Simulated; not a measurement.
# A ladder of settings on rapidly quenched Fe28Mg34Si38 (at. %) (92 atoms), part 2 of 2

One fixed geometry of rapidly quenched Fe28Mg34Si38 (at. %) (92 atoms) is solved on a ladder of settings. A setting counts as converged where the r.m.s. difference of forces stays under 1 % of the r.m.s. force.

Kohn-Sham DFT, PBE, PAW (set soft_2), plane waves.

The cell: 26 Fe, 31 Mg and 35 Si. The quench rate of 100 K/ps is orders of magnitude faster than experiment. The network of bonds at the start is that of the classical potential that made the cell. Sampling is at Γ alone, for a cell whose shortest periodic width is 12 Å.

So far. Step 6 (Functional revPBE): Forces differ from the reference by 54 meV/Å r.m.s., 9.9 % of their size; the pressure by +1.3 GPa. Step 7 (A run with a doubtful setting): The change made on purpose: basis.ecutrho_ratio = 1.

## Step 9: The reference in detail (continued)

Spin density in the bc plane at fractional x = 0.731, with atoms of Fe and Mg and Si within 0.2 Å of it.

Ten even steps from '0' (0.0 e/Å³) to '9' (3.7 e/Å³), each cell a mean:
```
00000000000000000287100000000000000
00000000000000000022000000000000000
00000000000001100000000000000000000
00000000000017620000000000000000000
00000000000003310000000000000000000
00000000000000000000000000000000000
00000000000000000000000000000000000
00000000000000000000000000000000000
00000000000000000001331000000000000
00000000000000000002661000000000000
00000000000000000000110000000000000
00000000000000000000000000000000000
00000000000000000110000000000000000
00000000000000001594000000000000000
00000000000000000352000146200000000
00000000000000000000000158200000000
00000000000000000000000001000000000
00000000000000121000000000000000000
00000000000000143000000000000000000
00000000000000010000012100000000000
00000000000000000000023100000000000
00000000000000000000000000000000000
00000000000000000000000000000000000
00000000000000000122000000000000000
```
Columns run along b (12.3 Å), rows up along c (12.3 Å). Atoms in or near the plane, at fractional coordinates: Fe at (0.52, 0.42), Fe at (0.39, 0.84), Fe at (0.71, 0.36), Fe at (0.59, 0.60), Fe at (0.53, 0.97), Mg at (0.18, 0.69), Mg at (0.92, 0.97), Si at (0.94, 0.70), Si at (0.26, 0.29).

Electrostatic potential energy in the bc plane at fractional x = 0.731, with atoms of Fe and Mg and Si within 0.2 Å of it. With pseudopotentials it is smooth inside the atoms' cores, unlike the true potential.

Ten even steps from '0' (-48 eV) to '9' (11 eV), each cell a mean:
```
89999999999999996100279989999860005
89999999999998898422589888999973136
99999999999863368888999777899998888
99999999999720027999999878999999999
99999999999731137999999988789999999
89998877899987789999999974136887657
79997311589998888999999861004873002
79987100489997667898778875347872002
89998655789997667874114798889987556
99999988999999889972002799988899999
89999999999999999986336899866799999
67899999999999999988889999877899987
13789999999999997435799999999999974
46789999999999984001589865789999986
88999999999999985102688410269999998
99999998546899998767898300169999999
99999985001589878899999754689999999
99999985101587422589999999988999988
68999998656887200489877899888898643
37999999999998645788521479988997300
58999999988899999998410379999998633
89999999877789999999755689999999888
99999999877789999878899999999998889
99999999988899997412589999999985347
```
Columns run along b (12.3 Å; values clipped at the 3rd and 97th percentile), rows up along c (12.3 Å). Atoms in or near the plane, at fractional coordinates: Fe at (0.52, 0.42), Fe at (0.39, 0.84), Fe at (0.71, 0.36), Fe at (0.59, 0.60), Fe at (0.53, 0.97), Mg at (0.18, 0.69), Mg at (0.92, 0.97), Si at (0.94, 0.70), Si at (0.26, 0.29).

The cell holds a total moment of 47.0 μB; no search proves this magnetic order the lowest. Within 0.4 eV of the Fermi level the largest share is Fe d (58 % of the projected weight).

## Step 10: Structure statistics

These statistics describe the geometry on which the runs were made.

Density 2.84 g/cm³, 20.28 Å³ an atom.

g(r), total and by pair (bins of 0.2 Å):

```
r (Å)  total  Si-Si  Si-Mg  Si-Fe  Mg-Mg  Mg-Fe  Fe-Fe
 2.10   0.19   0.00   0.00   0.88   0.00   0.00   0.00
 2.30   2.04   0.45   0.00   8.37   0.00   0.00   2.33
 2.50   2.05   2.14   0.21   4.23   0.00   0.00   9.79
 2.70   1.44   0.86   1.76   1.73   0.00   0.00   6.23
 2.90   1.45   1.28   2.83   0.58   1.99   0.54   1.08
 3.10   1.11   0.25   1.95   0.35   2.58   0.67   0.91
 3.30   0.93   0.89   0.94   0.36   2.46   0.50   1.38
 3.50   0.97   1.56   0.79   0.47   2.29   0.60   0.88
 3.70   0.90   1.95   0.71   0.42   1.13   0.40   1.76
 3.90   1.00   1.26   0.90   1.08   0.40   0.73   2.17
 4.10   1.04   1.22   0.69   1.41   0.55   0.55   2.74
 4.30   0.93   0.79   0.66   1.15   1.08   0.40   2.47
 4.50   0.99   0.95   0.71   1.33   1.23   0.78   1.19
 4.70   0.99   0.98   0.71   1.47   1.12   0.63   1.21
 4.90   0.98   0.65   0.80   1.40   1.48   0.54   1.47
 5.10   1.09   1.21   1.01   1.29   1.13   0.92   0.93
 5.30   1.02   0.87   1.02   1.05   1.38   0.95   0.86
 5.50   1.20   1.08   1.19   1.16   1.54   1.27   0.86
 5.70   0.94   0.82   0.90   0.98   0.85   1.08   1.01
 5.90   0.95   1.08   0.82   1.03   1.19   0.76   1.01
 6.10   0.99   1.04   1.03   0.81   0.71   1.30   0.88
```

Local excerpt of 13 atoms (numbers count through the whole input) about Si58, which bears the longest force; x, y, z are measured from there.

```
atom      x      y      z  distance (Å)  moment (μB)     Fx     Fy  Fz (eV/Å)
Si58   0.00   0.00   0.00          0.00        -0.06  -0.78   0.21       2.55
 Fe2   1.02  -0.33  -1.81          2.11         1.22   0.17  -1.73      -1.27
Fe12  -1.40   0.62  -1.82          2.38         1.88  -0.78  -0.33      -0.39
Fe11   0.18   2.17  -0.99          2.39         1.77   0.47   0.68       0.25
 Fe4   2.15   1.10  -0.03          2.41         2.32   0.58   0.02       0.37
 Fe5  -1.82   1.53   0.51          2.42         2.26   0.08  -0.77       0.77
Si69  -1.64  -1.63  -1.12          2.57        -0.02   0.53   0.03      -0.12
 Fe3   0.91   1.27   2.45          2.91         2.35  -0.39  -0.16      -0.50
Si67   0.09   3.07   1.15          3.28        -0.08  -0.94  -0.39      -0.35
Si80   0.40   1.31  -3.20          3.48        -0.06  -0.90   0.75      -1.54
Si78  -0.97   0.33   3.47          3.62        -0.07   0.06  -0.90      -0.71
Si63   3.30  -0.44  -1.63          3.70        -0.05   0.49   0.69       0.81
Mg28   0.28  -3.63  -1.12          3.80        -0.01  -0.06  -0.39      -0.10
```

## Step 11: What came out

| Quantity | Value |
| --- | --- |
| free energy per atom | -2156.1054 eV/atom |
| pressure | -3.177 GPa |
| r.m.s. force component | 0.5467 eV/Å |
| wall time of the 6 DFT runs | 26 min |

Tightening the reference moves its forces by 0.0017 % with the preset high at the same cutoff, within the tolerance. No finished run tests a higher cutoff or a denser k-mesh on its own, so convergence there is open, and in a cell without a clear gap sampling can be the largest error. Functional LDA (43 %) can't be judged, since the magnetic state or the way of reaching it differed too. Among the changes of functional, dispersion, potentials or spin set against this reference that can be judged, functional RPBE moves the forces most, by 74 meV/Å r.m.s. (13 %). Left aside here: functional LDA (233 meV/Å).

12 levels are partly filled, by over 2 % (at Γ alone): no clear gap opens at this level. Levels of broken or missing bonds inside a gap of the host would look the same. The cell holds a total moment of 47.0 μB; no search proves this magnetic order the lowest.

What to keep in mind: The force components of 0.55 eV/Å r.m.s. come partly from thermal motion and partly from the difference between the classical potential and DFT. The run was spin polarised, started with 26 parallel moments, ending at 47.0 μB in the cell; that starting order needn't be the real material's, and it bears on forces, charges and levels. The pressure of -3.2 GPa is that of one thermal frame, in which the classical model's bond lengths enter as well as the volume, without the kinetic term.

Wall times in the study that this comes from, which may hold more runs than are used here (Mg31Fe26Si35, 92 atoms, k-mesh 1×1×1, cutoff 420 eV), all on 4 threads of Arm Neoverse V2, shared host:

| run | level | runs | wall time |
| --- | --- | --- | --- |
| SCF and DOS | PBE, spin-polarised | 2 | 3.9 to 5.5 min each |
| SCF and DOS | LDA, spin-polarised | 1 | 4.2 min |
| SCF and DOS | RPBE, spin-polarised | 1 | 4.3 min |
| SCF and DOS | revPBE, spin-polarised | 1 | 4.5 min |
| SCF (altered settings) | PBE, spin-polarised | 1 | 3.4 min |

[Logs are printed without paths, hosts, clocks, repeated set-up lines and the standing remarks that a program may print on its own settings, such as how far it seeks lower states.]

[Hosts, paths, dates, database ids (printed as entryN), source tags and the programs' standing remarks are cut or masked in the printed files.]
